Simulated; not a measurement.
# Hf2CCl2 MXene bilayer (AA) in a perpendicular field, part 2 of 4

What dipole does a perpendicular field induce in the Hf2CCl2 MXene bilayer (AA)? A positive field points along +c.

Plane-wave DFT, r2SCAN-D4, built-in PAW.

So far. Step 2 (Relaxation): The lattice constant a goes from 3.289 to 3.388 Å.

## 3. Atoms held, field 0

A sawtooth potential applies the field, turning back in the middle of the vacuum. With the dipole correction the typed value is the field outside the slab. The induced dipole is small, so the SCF threshold is tight.

The cell differs from the one that the last finished run ended in (c 61.766 → 32.936 Å).

input.yaml reads:

```yaml
crystal:
  lattice:
    - [3.3883349735, 0.0, 0.0]
    - [-1.6941674868, 2.9343841636, 0.0]
    - [0.0, 0.0, 32.9363254659]
  atoms:
    - { symbol: Cl, position: [0.3333333333, 0.6666666667, 0.2732545259] }
    - { symbol: Hf, position: [0.6666666667, 0.3333333333, 0.3273069058] }
    - { symbol: C, position: [0.0, 0.0, 0.3625828271] }
    - { symbol: Hf, position: [0.3333333333, 0.6666666667, 0.3978679614] }
    - { symbol: Cl, position: [0.6666666667, 0.3333333333, 0.4518669728] }
    - { symbol: Cl, position: [0.3333333333, 0.6666666667, 0.5481330272] }
    - { symbol: Hf, position: [0.6666666667, 0.3333333333, 0.6021320386] }
    - { symbol: C, position: [0.0, 0.0, 0.6374171729] }
    - { symbol: Hf, position: [0.3333333333, 0.6666666667, 0.6726930942] }
    - { symbol: Cl, position: [0.6666666667, 0.3333333333, 0.7267454741] }
kpoints:
  mp_grid: { grid: [18, 18, 1] }
  band_path:
    path: [[0, 0, 0], [0.5, 0, 0], [0.33333333, 0.33333333, 0], [0, 0, 0]]
    npoints: 16
hamiltonian:
  xc: r2scan
  dispersion: d4
scf:
  occupations: { method: fermi_dirac, width: 0.05 }
  convergence: { dr2_threshold: 1.0e-10 }
efield:
  axis: 3
  dipole_correction: true
  ramp_position: 0.97
  ramp_width: 0.06
  amplitude: 0
output:
  dos: { projected: true, e_range: [-6, 5] }
  bader: true
  write_potential: true
  write_density: true
  volumetric_format: npy
  elf: true
```

Launch:

```
$ dft run input.yaml --threads 4 --pin off --max-ram 12288MiB --backend cpu --events-out ev --progress --plain --runs-dir out
```

Numbers of over 12 decimals in the logs are rounded to 6 here.

What it wrote:

```text
[...]
Crystal: 10 atoms, lattice volume = 327.475 Å³
Basis set: ecut = 500 eV, 8305 PW (Γ), exchange–correlation on 100×100×972 points (64 copies of the dense FFT grid, shifted against one another)
Bands: 84, of which v1, the nominal top of the filled ones, is band 70 counted from 1 (69 counted from 0)
Symmetry: 6 space group operations
k-points: 37 of 324 (time reversal used)
[...]
SCF iter   1: F=—  HF=-67786.982657 eV  |F-HF|=—  |Δ(HF+E_count)|=         —  Δρ=6.08e-3  dr2=1.61e-1  dr2_τ=4.15e-1  ethr=1.77e-3  p=0.000 e·Å  D=5.02e-13 V/Å  ΔV_dip=-0.00 eV  dr2_dipole=8.17e-8  V_vac-E_F(+/−)=4.29/4.29 eV  ⟨swp⟩=6.8  Hψ=12531  notcnv=0  defer=64
efield: sawtooth ramp at fractional position 0.9700 (set: `efield.ramp_position`, or a place that a band, a saddle search or an elastic batch's reference lends), width 0.0600; the density the first Hamiltonian is built on has a dipole p = 0.000 e·Å; the dipole correction subtracts the counter field D = 5.02e-13 V/Å, which shifts the + side's vacuum level by -0.00 eV against the − side's; the planar-averaged density in the ramp window peaks in size at 5.2e-6 e/Å³
[...]
SCF iter   2: F=—  HF=-67787.258043 eV  |F-HF|=—  |Δ(HF+E_count)|=   2.75e-1  Δρ=6.07e-3  dr2=1.18e-1  dr2_τ=1.75e-2  ethr=1.15e-4  p=-0.000 e·Å  D=-1.86e-5 V/Å  ΔV_dip=0.00 eV  dr2_dipole=2.82e-7  V_vac-E_F(+/−)=3.59/3.59 eV  ⟨swp⟩=3.3  Hψ=6796  notcnv=0  defer=208
[...]
SCF iter  11: F=-67787.098557 eV  HF=-67787.098557 eV  |F-HF|=1.75e-10  |Δ(HF+E_count)|=  8.59e-10  Δρ=1.71e-7  dr2=7.08e-11  dr2_τ=5.81e-12  ethr=1.00e-12  p=0.000 e·Å  D=1.12e-9 V/Å  ΔV_dip=-0.00 eV  dr2_dipole=3.53e-14  V_vac-E_F(+/−)=3.80/3.80 eV  ⟨swp⟩=14.5  Hψ=12557  notcnv=0
SCF 1 converged in 11 iterations: F = -67787.098557 eV  dr2 = 7.08e-11
[...]
NSCF: frozen V_eff on 49 k-points
efield: sawtooth ramp at fractional position 0.9700 (kept from the solve that this one continues, or follows in the run), width 0.0600; the density the first Hamiltonian is built on has a dipole p = 0.000 e·Å; the dipole correction subtracts the counter field D = 1.12e-9 V/Å, which shifts the + side's vacuum level by -0.00 eV against the − side's; the planar-averaged density in the ramp window peaks in size at 2.5e-8 e/Å³
[...]
SCF converged after 11 iterations
Free energy (F): -67787.098557 eV
[...]
Internal energy: -67787.075641 eV  (E = F + TS)
E sigma→0 (E₀):  -67787.087099 eV
Entropy (-TS):   -0.022916 eV (-2.292 meV/atom)
Fermi energy:    6.118155 eV
Dipole field:    D = -0.000000 V/Å  (p = -0.000000 e·Å, saw-weighted, corrected)
Work function:   Φ+ = 3.8042 eV   Φ− = 3.8042 eV
Levels:          The Fermi level and band energies are counted from a zero that moves with the ramp; work functions are not
[...]
--- Band table (eV; the first three rows and the last of 37) ---
  k-point 0: bands = [... 66 lower, 2.7532, 2.7532, 6.1004, 6.1004, 6.1031, 6.1031, 6.8619, 6.8813, ... 10 higher]
  k-point 1: bands = [... 66 lower, 2.7000, 2.7171, 5.9844, 5.9875, 6.1760, 6.1794, 6.8784, 6.9052, ... 10 higher]
  k-point 2: bands = [... 66 lower, 2.6124, 2.6296, 5.6732, 5.6796, 6.3925, 6.3972, 6.9358, 6.9814, ... 10 higher]
  k-point 36: bands = [... 66 lower, 2.4335, 2.4393, 6.6107, 6.7078, 7.0107, 7.0107, 7.0242, 7.0242, ... 10 higher]
--- Bader charges: 10 sites ---
  site symbol  charge [e]  shift [e]
     0     Cl     -0.7368     0.0001
     1     Hf      1.8982     0.0012
     2      C     -2.3224     0.0025
     3     Hf      1.8978     0.0012
     4     Cl     -0.7369     0.0001
     5     Cl     -0.7369     0.0001
     6     Hf      1.8977     0.0012
     7      C     -2.3224     0.0025
     8     Hf      1.8983     0.0012
     9     Cl     -0.7368     0.0001
  estimated error of the sums over rays = 8.8e-4 e
```

The job ended after 2.3 min (4 threads of Arm Neoverse V1, shared host; peak memory 2.3 GiB; 9 min of CPU time).

The column dr2 measures how far the density is from self-consistency, as an energy; F and HF (Harris–Foulkes) agree once it is small.

This step gave:

```
energy at zero smearing   : -67787.0871 eV
work function, upper face : 3.804 eV
dipole along the normal   : -3.55e-7 e·Å
```

Running mean over a fixed 2.6 Å (it still follows the layers) of the planar mean; the ramp of the sawtooth is left out. Electron's electrostatic potential energy less the Fermi level against z:

```
z (Å)  electron's electrostatic potential energy less the Fermi level (eV)
    4                                                                 3.80
    5                                                                 3.80
    6                                                                 3.79
    7                                                                 3.35
    8                                                               -0.661
    9                                                                -4.70
   10                                                                -9.18
   11                                                                -9.93
   12                                                                -10.8
   13                                                                -9.75
   14                                                                -8.98
   15                                                                -4.13
   16                                                               -0.453
   17                                                               -0.691
   18                                                                -4.44
   19                                                                -9.12
   20                                                                -9.85
   21                                                                -10.8
   22                                                                -9.83
   23                                                                -9.08
   24                                                                -4.37
   25                                                               -0.354
   26                                                                 3.44
   27                                                                 3.79
   28                                                                 3.80
   29                                                                 3.80
```

The density of states has structure finer than the step of the table below, so its rows give means over 0.25 eV, whole bins alone (the curve runs from -6 to 1.99 eV). Peaks (eV: height): -5.340: 16.9, -4.900: 11.3, -4.400: 9.07, -4.260: 21.1, -4.210: 13.4, -3.740: 17.2, 0.230: 4.84.

Density of states against energy, zero at the Fermi level; means over each step:

```
energy (eV)  density of states (states/eV a cell)
      -5.75                                  7.83
      -5.50                                  9.82
      -5.25                                  7.11
      -5.00                                  7.63
      -4.75                                  5.07
      -4.50                                  5.94
      -4.25                                  9.56
      -4.00                                  8.01
      -3.75                                  11.7
      -3.50                                  2.80
      -3.25                                0.0313
      -3.00                                     0
      -2.75                                     0
      -2.50                                 0.368
      -2.25                                  1.28
      -2.00                                  1.43
      -1.75                                  1.60
      -1.50                                  1.78
      -1.25                                  2.08
      -1.00                                  2.81
      -0.75                                  1.79
      -0.50                                  1.22
      -0.25                                 0.923
       0.00                                  1.71
       0.25                                  3.63
       0.50                                  2.15
       0.75                                  2.91
       1.00                                  2.77
       1.25                                  2.27
       1.50                                  2.05
       1.75                                  2.05
```

Projected DOS per atom over height of the atomic layer and energy from the Fermi level. Layers: Cl Hf C Hf Cl Cl Hf C Hf Cl from below.

Ten even steps from '_' (0.00 states/eV) to '@' (2.31 states/eV), each cell a mean:
```
__..__..____..__..__
__..__..____..__..__
__::__::____::__::__
__::__::____::__::__
__::__::____::__::__
__..__..____..__..__
____________________
__..__..____..__..__
__::__::____::__::__
__..__..____..__..__
__..__..____..__..__
__..__..____..__..__
____________________
____________________
____________________
..::@@::....::@@::..
__--@@--....--@@--__
..::**::....::**::..
::..==..::::..==..::
--..::..----..::..--
@@..__..@@@@..__..@@
**______****______**
```
Columns: height of the atomic layer (Å) from 9 to 23.9 (not evenly spaced); rows upwards: energy from the Fermi level (eV) from -5.96 to 1.96.

Electronic bands along the path, in eV, zero at the Fermi level:

```
  point  band 67  band 68  band 69  band 70  band 71  band 72  band 73  band 74
      Γ    -3.37    -3.37    -0.02    -0.02    -0.02    -0.02     0.74     0.76
halfway    -3.65    -3.64    -1.53    -1.50     1.09     1.21     1.27     1.28
      M    -3.52    -3.51    -2.52    -2.49     2.50     2.51     3.05     3.28
halfway    -3.73    -3.72    -1.33    -1.29     1.76     1.79     2.39     2.42
      K    -3.68    -3.68     0.49     0.59     0.89     0.89     0.91     0.91
halfway    -3.98    -3.98    -0.98    -0.90     0.01     0.01     2.11     2.30
      Γ    -3.37    -3.37    -0.02    -0.02    -0.02    -0.02     0.74     0.76
```

Electrostatic potential energy in the ca plane at fractional y = 0.333, with atoms of Hf and Cl within 0.2 Å of it. With pseudopotentials it is smooth inside the atoms' cores, unlike the true potential.

Ten even steps from '0' (-36 eV) to '9' (10 eV), each cell a mean:
```
99999999999999999875335788888886578999999987
99999999999999999862001589988851016999999986
99999999999999999850010379999830004899999985
99999999999999999851000479998840005899999985
99999999999999999874113688888874247999999987
99999999999999998887667888777888889999999888
99999999999999988888888887666789999999998888
99999999999999988888889887656789999999998888
99999999999999988888778888767788999999998888
```
Columns run along c (16.0 Å, from fractional 0.10 to 0.59 of the cell; values clipped at the 3rd and 97th percentile), rows up along a (3.4 Å). Atoms in or near the plane, at fractional coordinates: Hf at (0.33, 0.67), Cl at (0.45, 0.67).

ELF in the ca plane at fractional y = 0.333, with atoms of Hf and Cl within 0.2 Å of it. It is the smooth field of the valence electrons, not physical close to the nuclei.

Values, 5 rows by 16 columns, each cell a mean:
```
0.00 0.00 0.00 0.00 0.00 0.02 0.18 0.29 0.39 0.47 0.31 0.16 0.68 0.84 0.40 0.13
0.00 0.00 0.00 0.00 0.00 0.00 0.02 0.05 0.65 0.75 0.26 0.27 0.72 0.65 0.57 0.01
0.00 0.00 0.00 0.00 0.00 0.02 0.18 0.28 0.41 0.49 0.30 0.17 0.68 0.83 0.41 0.13
0.00 0.00 0.00 0.00 0.00 0.10 0.58 0.72 0.21 0.36 0.45 0.19 0.23 0.37 0.08 0.47
0.00 0.00 0.00 0.00 0.00 0.11 0.60 0.74 0.21 0.38 0.46 0.18 0.20 0.34 0.06 0.49
```
Columns run along c (16.0 Å, from fractional 0.06 to 0.54 of the cell), rows up along a (3.4 Å). Atoms in or near the plane, at fractional coordinates: Hf at (0.33, 0.67), Cl at (0.45, 0.67).

Valence density in the ca plane at fractional y = 0.333, with atoms of Hf and Cl within 0.2 Å of it. It is the smooth field of the valence electrons, not physical close to the nuclei.

Values in e/Å³, 5 rows by 16 columns, each cell a mean:
```
 0  0  1  0  0  0  0  5  1  0  0  1  1  0  0  0
 0  1  1  1  0  0  1 21  3  0  0  1  1  0  0  0
 0  0  1  0  0  0  0  6  1  0  0  1  1  0  0  0
 1  0  0  0  0  0  0  0  0  1  0  0  0  0  0  0
 1  0  0  0  0  0  0  0  0  1  0  0  0  0  0  0
```
Columns run along c (16.0 Å, from fractional 0.38 to 0.86 of the cell), rows up along a (3.4 Å). Atoms in or near the plane, at fractional coordinates: Cl at (0.45, 0.67), Hf at (0.60, 0.67), Cl at (0.73, 0.67).

The work function of the upper face is 3.80 eV.

## 4. Atoms held, field 0.03 V/Å

input.yaml, as its differences from that of step 3:

```diff
@@ -32,6 +32,4 @@
   ramp_width: 0.06
-  amplitude: 0
+  amplitude: 0.03
 output:
-  dos: { projected: true, e_range: [-6, 5] }
-  bader: true
   write_potential: true
@@ -39,2 +37 @@
   volumetric_format: npy
-  elf: true
```

What it wrote:

```text
[...]
Crystal: 10 atoms, lattice volume = 327.475 Å³
Basis set: ecut = 500 eV, 8305 PW (Γ), exchange–correlation on 100×100×972 points (64 copies of the dense FFT grid, shifted against one another)
Bands: 84, of which v1, the nominal top of the filled ones, is band 70 counted from 1 (69 counted from 0)
Symmetry: 6 space group operations
k-points: 37 of 324 (time reversal used)
[...]
k-point 0: bands = [... 66 lower, 2.7534, 2.7534, 6.1002, 6.1002, 6.1032, 6.1032, 6.8618, 6.8814, ... 10 higher]
  k-point 1: bands = [... 66 lower, 2.6997, 2.7173, 5.9842, 5.9877, 6.1758, 6.1796, 6.8783, 6.9052, ... 10 higher]
  k-point 2: bands = [... 66 lower, 2.6122, 2.6297, 5.6730, 5.6797, 6.3923, 6.3973, 6.9357, 6.9815, ... 10 higher]
  k-point 36: bands = [... 66 lower, 2.4334, 2.4393, 6.6107, 6.7079, 7.0103, 7.0109, 7.0234, 7.0250, ... 10 higher]
[key lines of the parts left out:]
SCF converged after 13 iterations
Free energy (F): -67787.098955 eV
Fermi energy:    6.118134 eV
Dipole field:    D = 0.014665 V/Å  (p = 0.026540 e·Å, saw-weighted, corrected)
```

Run time: 2 min. Hardware: 4 threads; peak memory 2.3 GiB; 8 min of CPU time.

The dipole is 0.0265 e·Å.

## 5. Atoms held, field -0.03 V/Å

input.yaml, as its differences from that of step 4:

```diff
@@ -32,3 +32,3 @@
   ramp_width: 0.06
-  amplitude: 0.03
+  amplitude: -0.03
 output:
```

What it wrote:

```text
[...]
Crystal: 10 atoms, lattice volume = 327.475 Å³
Basis set: ecut = 500 eV, 8305 PW (Γ), exchange–correlation on 100×100×972 points (64 copies of the dense FFT grid, shifted against one another)
Bands: 84, of which v1, the nominal top of the filled ones, is band 70 counted from 1 (69 counted from 0)
Symmetry: 6 space group operations
k-points: 37 of 324 (time reversal used)
[...]
k-point 0: bands = [... 66 lower, 2.7534, 2.7534, 6.1002, 6.1002, 6.1032, 6.1032, 6.8618, 6.8814, ... 10 higher]
  k-point 1: bands = [... 66 lower, 2.6997, 2.7173, 5.9842, 5.9877, 6.1758, 6.1796, 6.8783, 6.9052, ... 10 higher]
  k-point 2: bands = [... 66 lower, 2.6122, 2.6297, 5.6730, 5.6797, 6.3923, 6.3973, 6.9357, 6.9815, ... 10 higher]
  k-point 36: bands = [... 66 lower, 2.4334, 2.4393, 6.6107, 6.7079, 7.0103, 7.0109, 7.0234, 7.0250, ... 10 higher]
[key lines of the parts left out:]
SCF converged after 13 iterations
Free energy (F): -67787.098955 eV
Fermi energy:    6.118134 eV
Dipole field:    D = -0.014665 V/Å  (p = -0.026541 e·Å, saw-weighted, corrected)
```

Wall time 2.1 min (4 threads); peak memory 2.3 GiB.

The dipole is -0.0265 e·Å.

## 6. Single point, field 0.15 V/Å

input.yaml, as its differences from that of step 5:

```diff
@@ -30,5 +30,5 @@
   dipole_correction: true
-  ramp_position: 0.97
-  ramp_width: 0.06
-  amplitude: -0.03
+  ramp_position: 0.9611
+  ramp_width: 0.0777
+  amplitude: 0.15
 output:
```

What it wrote:

```text
[...]
Crystal: 10 atoms, lattice volume = 327.475 Å³
Basis set: ecut = 500 eV, 8305 PW (Γ), exchange–correlation on 100×100×972 points (64 copies of the dense FFT grid, shifted against one another)
Bands: 84, of which v1, the nominal top of the filled ones, is band 70 counted from 1 (69 counted from 0)
Symmetry: 6 space group operations
k-points: 37 of 324 (time reversal used)
[...]
k-point 0: bands = [... 66 lower, 2.7574, 2.7574, 6.0977, 6.0977, 6.1051, 6.1051, 6.8591, 6.8832, ... 10 higher]
  k-point 1: bands = [... 66 lower, 2.6957, 2.7210, 5.9815, 5.9896, 6.1735, 6.1813, 6.8761, 6.9066, ... 10 higher]
  k-point 2: bands = [... 66 lower, 2.6090, 2.6326, 5.6707, 5.6813, 6.3901, 6.3988, 6.9341, 6.9822, ... 10 higher]
  k-point 36: bands = [... 66 lower, 2.4319, 2.4401, 6.6095, 6.7082, 7.0070, 7.0105, 7.0215, 7.0291, ... 10 higher]
[key lines of the parts left out:]
SCF converged after 13 iterations
Free energy (F): -67787.108507 eV
Fermi energy:    6.117730 eV
Dipole field:    D = 0.073309 V/Å  (p = 0.132671 e·Å, saw-weighted, corrected)
```

Run time: 2.1 min. Hardware: 4 threads; peak memory 2.3 GiB.

The dipole is 0.133 e·Å.

## 7. Single point, field 0.25 V/Å

input.yaml, as its differences from that of step 6:

```diff
@@ -32,3 +32,3 @@
   ramp_width: 0.0777
-  amplitude: 0.15
+  amplitude: 0.25
 output:
```

What it wrote:

```text
[...]
Crystal: 10 atoms, lattice volume = 327.475 Å³
Basis set: ecut = 500 eV, 8305 PW (Γ), exchange–correlation on 100×100×972 points (64 copies of the dense FFT grid, shifted against one another)
Bands: 84, of which v1, the nominal top of the filled ones, is band 70 counted from 1 (69 counted from 0)
Symmetry: 6 space group operations
k-points: 37 of 324 (time reversal used)
[...]
k-point 0: bands = [... 66 lower, 2.7623, 2.7623, 6.0947, 6.0947, 6.1065, 6.1065, 6.8548, 6.8856, ... 10 higher]
  k-point 1: bands = [... 66 lower, 2.6902, 2.7255, 5.9784, 5.9912, 6.1705, 6.1827, 6.8723, 6.9084, ... 10 higher]
  k-point 2: bands = [... 66 lower, 2.6042, 2.6363, 5.6674, 5.6830, 6.3872, 6.4002, 6.9310, 6.9832, ... 10 higher]
  k-point 36: bands = [... 66 lower, 2.4295, 2.4409, 6.6074, 6.7087, 7.0024, 7.0090, 7.0208, 7.0327, ... 10 higher]
[key lines of the parts left out:]
SCF converged after 14 iterations
Free energy (F): -67787.126198 eV
Fermi energy:    6.116826 eV
Dipole field:    D = 0.122190 V/Å  (p = 0.221132 e·Å, saw-weighted, corrected)
```

The job ended after 2.3 min (4 threads; peak memory 2.3 GiB; 9.1 min of CPU time).

The dipole is 0.221 e·Å.

## 8. Single point, field -0.25 V/Å

input.yaml, as its differences from that of step 7:

```diff
@@ -32,4 +32,6 @@
   ramp_width: 0.0777
-  amplitude: 0.25
+  amplitude: -0.25
 output:
+  dos: { projected: true, e_range: [-6, 5] }
+  bader: true
   write_potential: true
@@ -37 +39,2 @@
   volumetric_format: npy
+  elf: true
```

What it wrote:

```text
[...]
Crystal: 10 atoms, lattice volume = 327.475 Å³
Basis set: ecut = 500 eV, 8305 PW (Γ), exchange–correlation on 100×100×972 points (64 copies of the dense FFT grid, shifted against one another)
Bands: 84, of which v1, the nominal top of the filled ones, is band 70 counted from 1 (69 counted from 0)
Symmetry: 6 space group operations
k-points: 37 of 324 (time reversal used)
[...]
--- Bader charges: 10 sites ---
  site symbol  charge [e]  shift [e]
     0     Cl     -0.7291     0.0001
     1     Hf      1.9045     0.0012
     2      C     -2.3226     0.0025
     3     Hf      1.8978     0.0012
     4     Cl     -0.7369     0.0001
     5     Cl     -0.7369     0.0001
     6     Hf      1.8977     0.0012
     7      C     -2.3220     0.0025
     8     Hf      1.8919     0.0012
     9     Cl     -0.7444     0.0001
  estimated error of the sums over rays = 9.0e-4 e
[key lines of the parts left out:]
SCF converged after 14 iterations
Free energy (F): -67787.126198 eV
Fermi energy:    6.116405 eV
Dipole field:    D = -0.122189 V/Å  (p = -0.221131 e·Å, saw-weighted, corrected)
```

Wall time 2.6 min (4 threads); peak memory 2.3 GiB; 10 min of CPU time.

The dipole is -0.221 e·Å.

(Part 2 of 4 ends here.)

[Logs are printed without paths, hosts, clocks, repeated set-up lines and the standing remarks that a program may print on its own settings, such as how far it seeks lower states.]

[Hosts, paths, dates, database ids (printed as entryN), source tags and the programs' standing remarks are cut or masked in the printed files.]

[Maps of the electrostatic potential energy from the program leave out the sawtooth potential of an applied field or a dipole correction, so their vacuum need not be flat; planar profiles and work functions include it.]

[The density of states shown here was stored with 400 of the rows of the run's finer table, so its peaks can read low, often by over a quarter, or be missed, and its means over a window can be off by a tenth or more.]
